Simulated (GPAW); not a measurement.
Some values are withheld and marked by numbers in brackets.

```cif
data_sbsei
_symmetry_space_group_name_H-M 'P 1'
_symmetry_Int_Tables_number 1
_cell_length_a 4.1669
_cell_length_b 4.1669
_cell_length_c 19.5752
_cell_angle_alpha 90.000
_cell_angle_beta 90.000
_cell_angle_gamma 120.000
_cell_volume 294.35
loop_
_atom_site_label
_atom_site_type_symbol
_atom_site_fract_x
_atom_site_fract_y
_atom_site_fract_z
_atom_site_occupancy
I1 I 0.66667 0.33333 0.40868 1
Sb2 Sb 0.00000 0.00000 0.51633 1
Se3 Se 0.33333 0.66666 0.59132 1
_calc_subject '1T-SbSeI monolayer in an electric field'
_calc_method 'GPAW, PAW setups; slab in vacuum (and 2 further levels or steps)'
_calc_program 'GPAW 26.7.0'
_calc_settings_of_one_run 'mode pw, cutoff 400 eV, PBE, k mesh (9, 9), fermi-dirac smearing, smearing width 0.05 eV, nbands 160, dipole on, probe 5.8 Å, vac 8 Å'
_calc_cost '10 runs, 8.7 min in all on 1 thread of AMD EPYC 9R14 (Zen 4), shared host (the runs of this entry)'
_calc_notes 'The layer’s cell and atoms come from the relaxation; spin-orbit coupling and temperature are left out.'
_calc_work_function_upper_and_lower_face_fermi_level_placed_in_the_gap_by_the_smearing '5.014 and 4.975 eV'
_calc_ionisation_energy_from_the_upper_face_highest_filled_level_on_the_mesh '5.70 eV'
_calc_electron_affinity_from_the_upper_face_lowest_empty_kohn_sham_level_on_the_mesh '4.42 eV'
_calc_dipole_along_the_normal '-0.00300 e Å'
_calc_induced_dipole_per_field '[1]'
_calc_out_of_plane_polarisability_per_area_alpha_eps_0_a '5.71 Å'
```

Fill in the bracketed values.

[1] induced dipole per field (1T-SbSeI monolayer): 0.475 e Å per V/Å. The field induces 0.475 e Å per V/Å, a polarisable thickness α/(ε0 A) of 5.71 Å beside 3.58 Å between the outermost nuclei. A perfect conductor would give the distance between its two image planes; a dielectric of thickness t gives t(1 - 1/ε).

[Logs are printed without paths, hosts, clocks, repeated set-up lines and the standing remarks that a program may print on its own settings, such as how far it seeks lower states.]

[Hosts, paths, dates, database ids (printed as entryN), source tags and the programs' standing remarks are cut or masked in the printed files.]
